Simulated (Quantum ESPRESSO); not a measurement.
**Fe2As: non-collinear starts**

Aim: see whether a non-collinear arrangement of the moments of Fe2As lies under the collinear ones.

Main program and level: Quantum ESPRESSO 7.5; LDA; plane waves with GBRV 1.5 LDA potentials, no spin-orbit coupling.

The database entry behind the starting cell is an old determination (1935), so it need not match the best structure at ambient conditions.

### Step 1. The starting structure

It takes space group P4/nmm (No. 129, tetragonal). Conventional cell: a = 3.627 Å, b = 3.627 Å, c = 5.973 Å, α = 90.00°, β = 90.00°, γ = 90.00°. Nearest to Fe lie 4 As at 2.41 Å and 8 Fe at 2.56 to 2.68 Å. Nearest to Fe lie 5 As at 2.42 to 2.59 Å and 4 Fe at 2.68 Å. Nearest to As lie 9 Fe at 2.41 to 2.59 Å. Farther neighbours are not listed.

The cell comes from the Crystallography Open Database.

### Step 2. Start 1: collinear parallel

File pw.in:

```
&CONTROL
  calculation = 'scf'
  prefix = 'pwscf'
  outdir = './tmp'
  pseudo_dir = './pseudo'
  disk_io = 'nowf'
/
&SYSTEM
  ibrav = 0
  nat = 6
  ntyp = 2
  ecutwfc = 34
  ecutrho = 238
  nbnd = 96
  occupations = 'smearing'
  smearing = 'fd'
  degauss = 0.00999582
  noncolin = .true.
  starting_magnetization(1) = 0.175
  angle1(1) = 0
  angle2(1) = 0
  starting_magnetization(2) = 0
/
&ELECTRONS
  conv_thr = 6d-08
  electron_maxstep = 150
  mixing_beta = 0.3
/
ATOMIC_SPECIES
Fe     55.8450 fe_lda_v1.5.uspp.F.UPF
As     74.9216 as_lda_v1.uspp.F.UPF
CELL_PARAMETERS bohr
   6.8540366540    0.0000000000    0.0000000000
   0.0000000000    6.8540366540    0.0000000000
   0.0000000000    0.0000000000   11.2873341424
ATOMIC_POSITIONS crystal
Fe      0.0000000000    0.0000000000    0.0000000000
Fe      0.5000000000    0.5000000000    0.0000000000
Fe      0.0000000000    0.5000000000    0.3300000000
Fe      0.5000000000    0.0000000000    0.6700000000
As      0.0000000000    0.5000000000    0.7350000000
As      0.5000000000    0.0000000000    0.2650000000
K_POINTS automatic
5 5 3 0 0 0
```

Started as:

```sh
$ OMP_NUM_THREADS=1 mpirun -n 3 pw.x -nk 3 -in pw.in > pw.out
```

What it wrote:

```text
Program PWSCF v.7.5 starts

     Message from routine setup:
     using ibrav=0 with symmetry is DISCOURAGED, use correct ibrav instead

     K-points division:     npool     =       3
     Subspace diagonalization in iterative solution of the eigenvalue problem:

     bravais-lattice index     =            0
     lattice parameter (alat)  =       6.8540  a.u.
     unit-cell volume          =     530.2543 (a.u.)^3
     number of atoms/cell      =            6
     number of atomic types    =            2
     number of electrons       =        74.00
     number of Kohn-Sham states=           96
     kinetic-energy cutoff     =      34.0000  Ry
     charge density cutoff     =     238.0000  Ry
     scf convergence threshold =      6.0E-08
     mixing beta               =       0.3000
     number of iterations used =            8  plain     mixing
     Exchange-correlation= SLA  PZ   NOGX NOGC
                           (   1   1   0   0   0   0   0)
     Noncollinear calculation without spin-orbit

     celldm(1)=   6.854037  celldm(2)=   0.000000  celldm(3)=   0.000000
     celldm(4)=   0.000000  celldm(5)=   0.000000  celldm(6)=   0.000000

     crystal axes: (cart. coord. in units of alat)
               a(1) = (   1.000000   0.000000   0.000000 )
               a(2) = (   0.000000   1.000000   0.000000 )
               a(3) = (   0.000000   0.000000   1.646816 )

     reciprocal axes: (cart. coord. in units 2 pi/alat)
               b(1) = (  1.000000  0.000000  0.000000 )
               b(2) = (  0.000000  1.000000  0.000000 )
               b(3) = (  0.000000  0.000000  0.607233 )

     PseudoPot. # 1 for Fe read from file:
     fe_lda_v1.5.uspp.F.UPF
     Pseudo is Ultrasoft + core correction, Zval = 16.0

     PseudoPot. # 2 for As read from file:
     as_lda_v1.uspp.F.UPF
     Pseudo is Ultrasoft + core correction, Zval =  5.0

     atomic species   valence    mass     pseudopotential
     Fe               16.00    55.84500     Fe( 1.00)
     As                5.00    74.92160     As( 1.00)

     16 Sym. Ops., with inversion, found ( 8 have fractional translation)

   Cartesian axes

     site n.     atom                  positions (alat units)
         1        Fe     tau(   1) = (   0.0000000   0.0000000   0.0000000  )
         2        Fe     tau(   2) = (   0.5000000   0.5000000   0.0000000  )
         3        Fe     tau(   3) = (   0.0000000   0.5000000   0.5434491  )
         4        Fe     tau(   4) = (   0.5000000   0.0000000   1.1033664  )
         5        As     tau(   5) = (   0.0000000   0.5000000   1.2104094  )
         6        As     tau(   6) = (   0.5000000   0.0000000   0.4364061  )

     number of k points=    12  Fermi-Dirac smearing, width (Ry)=  0.0100
                       cart. coord. in units 2pi/alat
        k(    1) = (   0.0000000   0.0000000   0.0000000), wk =   0.0133333
        k(    2) = (   0.0000000   0.0000000   0.2024108), wk =   0.0266667
        k(    3) = (   0.0000000   0.2000000   0.0000000), wk =   0.0533333
        k(    4) = (   0.0000000   0.2000000   0.2024108), wk =   0.1066667
        k(    5) = (   0.0000000   0.4000000   0.0000000), wk =   0.0533333
        [... 7 further k-points ...]

     Dense  grid:    32859 G-vectors     FFT dimensions: (  36,  36,  60)

     Smooth grid:    14177 G-vectors     FFT dimensions: (  30,  30,  45)

     Check: negative core charge=   -0.000021
     Generating pointlists ...
     new r_m :   0.2738 (alat units)  1.8764 (a.u.) for type    1
     new r_m :   0.2738 (alat units)  1.8764 (a.u.) for type    2

     Initial potential from superposition of free atoms

     starting charge      69.9996, renormalised to      74.0000

 ==============================================================================
     atom number    1 relative position :    0.0000   0.0000   0.0000
     charge :    14.501753  (integrated on a sphere of radius 0.274)
     magnetization :          0.000000    0.000000    2.492668
     magnetization/charge:    0.000000    0.000000    0.171887
     polar coord.: r, theta, phi [deg] :     2.492668    0.000000  360.000000

 ==============================================================================

 ==============================================================================
     atom number    2 relative position :    0.5000   0.5000   0.0000
     charge :    14.501753  (integrated on a sphere of radius 0.274)
     magnetization :          0.000000    0.000000    2.492668
     magnetization/charge:    0.000000    0.000000    0.171887
     polar coord.: r, theta, phi [deg] :     2.492668    0.000000  360.000000

 ==============================================================================

 ==============================================================================
     atom number    3 relative position :    0.0000   0.5000   0.5434
     charge :    14.369699  (integrated on a sphere of radius 0.274)
     magnetization :          0.000000    0.000000    2.477598
     magnetization/charge:    0.000000    0.000000    0.172418
     polar coord.: r, theta, phi [deg] :     2.477598    0.000000  360.000000

 ==============================================================================

[...]
atom number    5 relative position :    0.0000   0.5000   1.2104
     charge :     2.805372  (integrated on a sphere of radius 0.274)
     magnetization :          0.000000    0.000000    0.048991
     magnetization/charge:    0.000000    0.000000    0.017463
     polar coord.: r, theta, phi [deg] :     0.048991    0.000000  360.000000

 ==============================================================================

 ==============================================================================
     atom number    6 relative position :    0.5000   0.0000   0.4364
     charge :     2.805372  (integrated on a sphere of radius 0.274)
     magnetization :          0.000000    0.000000    0.048991
     magnetization/charge:    0.000000    0.000000    0.017463
     polar coord.: r, theta, phi [deg] :     0.048991    0.000000  360.000000

 ==============================================================================
     Starting wfcs are  120 randomized atomic wfcs

     Self-consistent Calculation

     iteration #  1     ecut=    34.00 Ry     beta= 0.30
     Davidson diagonalization with overlap
     ethr =  1.00E-02,  avg # of iterations =  3.1

     total energy              =   -1078.94863641 Ry
     estimated scf accuracy    <       7.24735064 Ry

     total magnetization       =     0.00     0.00     7.89 Bohr mag/cell
     absolute magnetization    =     8.23 Bohr mag/cell

     iteration #  2     ecut=    34.00 Ry     beta= 0.30
     Davidson diagonalization with overlap
     ethr =  9.79E-03,  avg # of iterations =  3.1

     total energy              =   -1078.42223259 Ry
     estimated scf accuracy    <      21.24185809 Ry

     total magnetization       =    -0.00     0.00     5.24 Bohr mag/cell
     absolute magnetization    =     5.81 Bohr mag/cell

     [... further iterations left out ...]

     iteration # 16     ecut=    34.00 Ry     beta= 0.30
     Davidson diagonalization with overlap
     ethr =  5.54E-09,  avg # of iterations =  4.0

     total energy              =   -1080.88374474 Ry
     estimated scf accuracy    <       0.00000046 Ry

     total magnetization       =    -0.00    -0.00     6.42 Bohr mag/cell
     absolute magnetization    =     6.93 Bohr mag/cell

     iteration # 17     ecut=    34.00 Ry     beta= 0.30
     Davidson diagonalization with overlap
     ethr =  6.22E-10,  avg # of iterations =  4.8

 ==============================================================================
     atom number    1 relative position :    0.0000   0.0000   0.0000
     charge :    14.396994  (integrated on a sphere of radius 0.274)
     magnetization :         -0.000000    0.000000    1.044393
     magnetization/charge:   -0.000000    0.000000    0.072542
     polar coord.: r, theta, phi [deg] :     1.044393    0.000000  360.000000

 ==============================================================================

 ==============================================================================
     atom number    2 relative position :    0.5000   0.5000   0.0000
     charge :    14.396994  (integrated on a sphere of radius 0.274)
     magnetization :         -0.000000    0.000000    1.044393
     magnetization/charge:   -0.000000    0.000000    0.072542
     polar coord.: r, theta, phi [deg] :     1.044393    0.000000  360.000000

 ==============================================================================

 ==============================================================================
     atom number    3 relative position :    0.0000   0.5000   0.5434
     charge :    14.227212  (integrated on a sphere of radius 0.274)
     magnetization :          0.000000   -0.000000    2.203906
     magnetization/charge:    0.000000   -0.000000    0.154908
     polar coord.: r, theta, phi [deg] :     2.203906    0.000000  360.000000

 ==============================================================================

 ==============================================================================
     atom number    4 relative position :    0.5000   0.0000   1.1034
     charge :    14.227212  (integrated on a sphere of radius 0.274)
     magnetization :         -0.000000   -0.000000    2.203906
     magnetization/charge:   -0.000000   -0.000000    0.154908
     polar coord.: r, theta, phi [deg] :     2.203906    0.000000  360.000000

 ==============================================================================

 ==============================================================================
     atom number    5 relative position :    0.0000   0.5000   1.2104
     charge :     2.666104  (integrated on a sphere of radius 0.274)
     magnetization :          0.000000    0.000000   -0.047876
     magnetization/charge:    0.000000    0.000000   -0.017957
     polar coord.: r, theta, phi [deg] :     0.047876  180.000000  360.000000

 ==============================================================================

 ==============================================================================
     atom number    6 relative position :    0.5000   0.0000   0.4364
     charge :     2.666104  (integrated on a sphere of radius 0.274)
     magnetization :         -0.000000    0.000000   -0.047876
     magnetization/charge:   -0.000000    0.000000   -0.017957
     polar coord.: r, theta, phi [deg] :     0.047876  180.000000  360.000000

 ==============================================================================

     End of self-consistent calculation

     [... lines left out ...]
     the Fermi energy is    14.9710 ev

!    total energy              =   -1080.88374494 Ry
     estimated scf accuracy    <       0.00000006 Ry
     smearing contrib. (-TS)   =      -0.02939707 Ry
     internal energy E=F+TS    =   -1080.85434787 Ry

     The total energy is F=E-TS. E is the sum of the following terms:
     one-electron contribution =    -628.33350881 Ry
     hartree contribution      =     352.75262144 Ry
     xc contribution           =    -177.87929622 Ry
     ewald contribution        =    -627.39416428 Ry

     total magnetization       =    -0.00    -0.00     6.42 Bohr mag/cell
     absolute magnetization    =     6.93 Bohr mag/cell

     convergence has been achieved in  17 iterations

=------------------------------------------------------------------------------=
   JOB DONE.
=------------------------------------------------------------------------------=
```

Run time: 3.1 min. Hardware: 3 MPI ranks of Intel Xeon at 2.80GHz (Skylake/Cascade Lake), shared host; peak memory 0.44 GiB; 7 min of CPU time.

Spin moment in the atom's sphere by atom:

```
atom  x (μB)  y (μB)  z (μB)  size
 Fe1    0.00    0.00    1.04  1.04
 Fe2    0.00    0.00    1.04  1.04
 Fe3    0.00    0.00    2.20  2.20
 Fe4    0.00    0.00    2.20  2.20
 As5    0.00    0.00   -0.05  0.05
 As6    0.00    0.00   -0.05  0.05
```

This step gave:

```
smearing term TS       : 0.4000 eV
magnetization          : 0, 0, 6.418 μB
absolute magnetization : 6.928 μB
final state            : ferromagnetic
```

### Step 3. Start 2: tetrahedral directions in turn

File pw.in:

```
&CONTROL
  calculation = 'scf'
  prefix = 'pwscf'
  outdir = './tmp'
  pseudo_dir = './pseudo'
  disk_io = 'nowf'
/
&SYSTEM
  ibrav = 0
  nat = 6
  ntyp = 5
  ecutwfc = 34
  ecutrho = 238
  nbnd = 96
  occupations = 'smearing'
  smearing = 'fd'
  degauss = 0.00999582
  noncolin = .true.
  starting_magnetization(1) = 0.175
  angle1(1) = 54.736
  angle2(1) = 45
  starting_magnetization(2) = 0.175
  angle1(2) = 125.264
  angle2(2) = -45
  starting_magnetization(3) = 0.175
  angle1(3) = 125.264
  angle2(3) = 135
  starting_magnetization(4) = 0.175
  angle1(4) = 54.736
  angle2(4) = -135
  starting_magnetization(5) = 0
/
&ELECTRONS
  conv_thr = 6d-08
  electron_maxstep = 150
  mixing_beta = 0.3
/
ATOMIC_SPECIES
Fe1    55.8450 fe_lda_v1.5.uspp.F.UPF
Fe2    55.8450 fe_lda_v1.5.uspp.F.UPF
Fe3    55.8450 fe_lda_v1.5.uspp.F.UPF
Fe4    55.8450 fe_lda_v1.5.uspp.F.UPF
As     74.9216 as_lda_v1.uspp.F.UPF
CELL_PARAMETERS bohr
   6.8540366540    0.0000000000    0.0000000000
   0.0000000000    6.8540366540    0.0000000000
   0.0000000000    0.0000000000   11.2873341424
ATOMIC_POSITIONS crystal
Fe1     0.0000000000    0.0000000000    0.0000000000
Fe2     0.5000000000    0.5000000000    0.0000000000
Fe3     0.0000000000    0.5000000000    0.3300000000
Fe4     0.5000000000    0.0000000000    0.6700000000
As      0.0000000000    0.5000000000    0.7350000000
As      0.5000000000    0.0000000000    0.2650000000
K_POINTS automatic
5 5 3 0 0 0
```

What it wrote:

```text
     [... lines left out ...]
Program PWSCF v.7.5 starts
     [... lines left out ...]
     number of atoms/cell      =            6
     [... lines left out ...]
     number of electrons       =        74.00
     number of Kohn-Sham states=           96
     kinetic-energy cutoff     =      34.0000  Ry
     charge density cutoff     =     238.0000  Ry
     scf convergence threshold =      6.0E-08
     [... lines left out ...]
     Noncollinear calculation without spin-orbit
     [... lines left out ...]
     No symmetry found
     [... lines left out ...]
     number of k points=    75  Fermi-Dirac smearing, width (Ry)=  0.0100
     [... lines left out ...]
     iteration # 48     ecut=    34.00 Ry     beta= 0.30
     [... lines left out ...]
     atom number    1 relative position :    0.0000   0.0000   0.0000
     [... lines left out ...]
     magnetization :          0.773718   -0.001060   -0.001979
     [... lines left out ...]
     atom number    2 relative position :    0.5000   0.5000   0.0000
     [... lines left out ...]
     magnetization :          0.773733   -0.002459   -0.003387
     [... lines left out ...]
     atom number    3 relative position :    0.0000   0.5000   0.5434
     [... lines left out ...]
     magnetization :         -0.534270    1.438837   -1.439932
     [... lines left out ...]
     atom number    4 relative position :    0.5000   0.0000   1.1034
     [... lines left out ...]
     magnetization :         -0.533628   -1.440294    1.438572
     [... lines left out ...]
     atom number    5 relative position :    0.0000   0.5000   1.2104
     [... lines left out ...]
     magnetization :         -0.016297   -0.008373    0.008480
     [... lines left out ...]
     atom number    6 relative position :    0.5000   0.0000   0.4364
     [... lines left out ...]
     magnetization :         -0.016302    0.008464   -0.008354
     [... lines left out ...]
     the Fermi energy is    14.9853 ev
!    total energy              =   -1080.86120172 Ry
     estimated scf accuracy    <       0.00000003 Ry
     smearing contrib. (-TS)   =      -0.04334777 Ry
     [... lines left out ...]
     total magnetization       =     0.44    -0.00    -0.01 Bohr mag/cell
     absolute magnetization    =     6.18 Bohr mag/cell
     convergence has been achieved in  48 iterations
```

Elapsed: 15 min, on 3 MPI ranks; peak memory 0.78 GiB; 43 min of CPU time.

Spin moment in the atom's sphere by atom:

```
atom  x (μB)  y (μB)  z (μB)  size
 Fe1    0.77    0.00    0.00  0.77
 Fe2    0.77    0.00    0.00  0.77
 Fe3   -0.53    1.44   -1.44  2.10
 Fe4   -0.53   -1.44    1.44  2.10
 As5   -0.02   -0.01    0.01  0.02
 As6   -0.02    0.01   -0.01  0.02
```

Read from the output:

```
smearing term TS       : 0.5898 eV
magnetization          : 0.444, -0.005, -0.007 μB
absolute magnetization : 6.183 μB
final state            : non-collinear
```

(Continued in part 2 of 2.)

[Logs and program files are shortened in this print: banners, set-up blocks, solver, clock and traceback lines can be left out without a mark of their own.]

[Logs are printed without paths, hosts, clocks, repeated set-up lines and the standing remarks that a program may print on its own settings, such as how far it seeks lower states.]

[Hosts, paths, dates, database ids (printed as entryN), source tags and the programs' standing remarks are cut or masked in the printed files.]

[Where a cell is said to come from a database of computed structures, the database is the Materials Project.]
